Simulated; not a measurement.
Consider MoI2 (1T sheet).

The cell holds 3 atoms: 1 Mo and 2 I. Cell: a = 3.762 Å, b = 3.762 Å, c = 30.818 Å, α = 90.0°, β = 90.0°, γ = 120.0°. Vacuum lies along c.

```xyz
3
Lattice="0.0000 2.6600 2.6600 2.6600 -2.6600 0.0000 17.7930 17.7930 -17.7930" Properties=species:S:1:pos:R:3
Mo    5.6318    5.6318   -5.6318
I     8.4269    5.7669   -5.7669
I     5.4967    5.4967   -2.8367
```

The structure was relaxed with PBE. The structure was generated from a model, not taken from a measurement. The runs that relaxed it are not among those shown. The program's search for lower electronic states was switched off, so nothing shows that the state found is the lowest. Spin-orbit coupling is left out unless a run names it. PAW set soft_2, made with PBE.

A constrained-RPA run (non-magnetic PBE; Mo t2g, bands v2 to c1, 6×6×1 mesh, medium accuracy) builds 3 functions on bands 2.4 eV wide, with 4.0 electrons in the window. The bare on-site interaction is 10.7 eV and the bare J 0.39 eV.

Q: What U and J survive the screening?

On the Mo t2g shell, U = 2.51 eV (23 % of the bare value), U′ = 1.94 eV, J = 0.26 eV.

The parent state is non-magnetic and the interaction static (zero frequency); U depends on the window and the orbitals, so it belongs to this model alone.

The run (SCF and constrained RPA, PBE, MoI2, 3 atoms, k-mesh 6×6×1, cutoff 420 eV, screening k-mesh 6×6×1) took 4.4 min on 4 threads of Arm Neoverse V1, shared host.

[Paths, hosts, dates, memory and timing lines, banners, echoed tables and standing remarks are left out of the program output.]

[Logs are printed without paths, hosts, clocks, repeated set-up lines and the standing remarks that a program may print on its own settings, such as how far it seeks lower states.]

[Runs of the session that timed out or met a known fault of the program may be left out.]

[Hosts, paths, dates, database ids (printed as entryN), source tags and the programs' standing remarks are cut or masked in the printed files.]
